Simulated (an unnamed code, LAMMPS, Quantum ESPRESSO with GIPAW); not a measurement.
# What 11B and 29Si NMR sees in a model amorphous boron-doped silica

The model is an amorphous boron-doped silica of 38 atoms, Si11B2O25, relaxed by DFT.

```
atom  surroundings         further  mean bond (Å)  bridge angle (°)
 Si1            Q4       next 4 Si          1.635               149
 Si2            Q4  next 2 B, 2 Si          1.639               134
 Si3            Q4  next 1 B, 3 Si          1.634               137
 Si4            Q4       next 4 Si          1.639               130
 Si5            Q4       next 4 Si          1.633               140
 Si6            Q4       next 4 Si          1.633               148
 Si7            Q4  next 1 B, 3 Si          1.633               136
 Si8            Q4       next 4 Si          1.634               138
 Si9            Q4  next 1 B, 3 Si          1.638               130
Si10            Q4       next 4 Si          1.636               135
Si11            Q4  next 1 B, 3 Si          1.632               151
 B12          B[3]       next 3 Si          1.371               143
 B13          B[3]       next 3 Si          1.373               146
```

Q: Estimate the NMR parameters of these atoms (PBE; GIPAW shieldings, PAW field gradients).

To turn shieldings into shifts, lines fitted to measured solids are used. 11B: δ = (94.1 − σ) / 0.982, zero at BF3·OEt2, fitted to 4 measured sites in BN, Ca(BH4)2, CaB2Si2O8 and Na2Al2B2O7, with a scatter of 0.19 ppm (standard error over the points kept); 29Si: δ = (307.6 − σ) / 1.246, zero at TMS, fitted to 11 measured sites in Al2Si2O5(OH)4, Al2SiO5, BaSiO3, Li2Si2O5, LiAlSi2O6, Mg3Si4O10(OH)2, Na2Si2O5, SiO2 and SrLi2SiO4 and others, with a scatter of 1.4 ppm (standard error over the points kept). Those crystals were relaxed in atoms and cell by the unnamed code on the PAW set used for this model (soft_1). The σ that goes into the lines is σ_iso plus the shape term of a spherical sample, 6.9 ppm here. NaBH4 (an ordered model of a disordered phase, 8 ppm off the line) was left out of the boron fit. The silicon line rests on four-coordinate oxides alone. Of the shifts, some of 29Si (fitted from -108.5 to -68 ppm) lie beyond the fitted range, where the error can exceed the scatter.

σ_iso holds no macroscopic shape term. C_Q is for 11B.

```
atom  σ_iso (ppm)  span (ppm)  δ_iso (ppm)  C_Q (MHz)   η_Q
 Si1        440.5        28.4       -112.2          -     -
 Si2        423.1        44.3        -98.2          -     -
 Si3        430.8        38.7       -104.4          -     -
 Si4        418.6        26.1        -94.6          -     -
 Si5        429.0        18.9       -103.0          -     -
 Si6        437.2        22.5       -109.6          -     -
 Si7        425.0        19.7        -99.7          -     -
 Si8        428.3        19.2       -102.4          -     -
 Si9        420.6        34.4        -96.3          -     -
Si10        422.5        25.3        -97.7          -     -
Si11        443.1        17.3       -114.3          -     -
 B12         77.1        13.3         10.3       2.41  0.22
 B13         77.1        11.6         10.2       2.53  0.08
```

Over the 11 sites of class Q4, δ_iso falls with the mean bridging angle, by 0.86 ppm for each degree (correlation -0.97). A cell this small, quenched at 10 K/ps, samples local units but gives no reliable shares of them. Strain and the lack of motion tend to raise the couplings of tetrahedral and modifier sites above measured ones. The response used a single k-point, (¼, ¼, ¼). In tests on three oxide cells of about 25 atoms that left errors of 1 to 3.5 ppm on Si and Al, under 1 ppm on B, Li and H and 5 to 12 ppm on O (r.m.s., against a shifted 2×2×2 mesh); other nuclei were not tested. Spans missed by up to 10 ppm on Si and Al and by tens of ppm on O, so none are given for anions.

Wall times in the study that this comes from, which may hold more runs than are used here (PBE, Si11B2O25, 38 atoms), on shared hosts:

| program | run | k-mesh | cutoff | hardware | wall time |
| --- | --- | --- | --- | --- | --- |
| unnamed code | SCF and fields at the nuclei | 2×2×2 | 420 eV | 5 threads of Intel Xeon at 2.30GHz | 15 s |

Each time is that of one step. Some steps read the files of earlier runs, which need not all be listed here.

[Logs are printed without paths, hosts, clocks, repeated set-up lines and the standing remarks that a program may print on its own settings, such as how far it seeks lower states.]

[Hosts, paths, dates, database ids (printed as entryN), source tags and the programs' standing remarks are cut or masked in the printed files.]

[Where a shifted k mesh is named, it is that of the shielding runs; field gradients and relaxations by the unnamed code can have run on the unshifted mesh.]

[This study's Quantum ESPRESSO runs used a patched development version (8.0dev).]
